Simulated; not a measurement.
# 2H-TaSTe 3 layers, 2H (AA'): dipole of the cell against applied field, fitted and tested on a withheld row

System: 2H-TaSTe 3 layers, 2H (AA'), 3 Te, 3 Ta and 3 S in the cell. Cell as run: a = 3.472, b = 3.472, c = 34.283 Å, angles 90.0, 90.0, 120.0°, 9 atoms. From the study “3-layer 2H-TaSTe (2H stacking) in a perpendicular field”.

Method: plane-wave DFT, PBE-D3(BJ), built-in PAW; response to a field along the normal, atoms held. The program's warnings: seeded moment not kept, stability check not made and xc potential rough in thin density. There is no gap over 0.03 eV, with or without the field. Spin-orbit coupling is left out, which matters for the bands of elements this heavy.

Results; the value marked ? is withheld:

```csv
applied field (V/Å),dipole of the cell (e·Å)
-0.05,-0.0891
0,-0.0355
0.05,?
0.1,0.0716
0.2,0.1788
0.3,0.2860
```

Fit the rows given and predict the dipole of the cell at applied field = 0.05 V/Å.

**Law.** In a weak field the induced dipole is proportional to the field, so the points should lie on a straight line whose intercept is the permanent dipole. In symbols, p = c0 + c1 F, with dipole of the cell in e·Å.

**Fit.** Least squares on 5 rows: the means are 0.11 for F and 0.08236 for the value; the sums about the means are Sxx = 0.082 and Sxy = 0.087877. So c1 = Sxy/Sxx = 1.07167 and c0 = 0.08236 − c1 × 0.11 = -0.035524.

```csv
applied field (V/Å),computed,fit,computed − fit
-0.05,-0.0891,-0.08911,0.00001
0,-0.0355,-0.03552,0.00002
0.1,0.0716,0.07164,-0.00004
0.2,0.1788,0.17881,-0.00001
0.3,0.2860,0.28598,0.00002
```

The slope, 1.07 e Å²/V, is the response of the cell; times 14.40 eV Å it is a polarisability volume α of 15.4 Å³. Over the cell's area of 10.44 Å², 4πα/A = 18.6 Å, which in a slab model is d (1 − 1/ε).

**Prediction.** At applied field = 0.05 V/Å the law predicts 0.01806 e·Å. The computed value is 0.0180 e·Å, within one unit of its last digit of the prediction. The row lies between fitted rows, so this is an interpolation. The miss is of the size of the rounding of the printed values.

Wall times in the study that this comes from, which may hold more runs than are used here (PBE-D3(BJ), spin-polarised, TaTeS, 9 atoms, k-mesh 18×18×1, cutoff 420 eV), all on 4 threads of Arm Neoverse V2, shared host:

| run | runs | wall time |
| --- | --- | --- |
| SCF, bands and DOS | 2 | 5.2 to 24 min each |
| SCF and bands | 4 | 5.1 to 16 min each |

[Logs are printed without paths, hosts, clocks, repeated set-up lines and the standing remarks that a program may print on its own settings, such as how far it seeks lower states.]

[Hosts, paths, dates, database ids (printed as entryN), source tags and the programs' standing remarks are cut or masked in the printed files.]

[Maps of the electrostatic potential energy from the program leave out the sawtooth potential of an applied field or a dipole correction, so their vacuum need not be flat; planar profiles and work functions include it.]
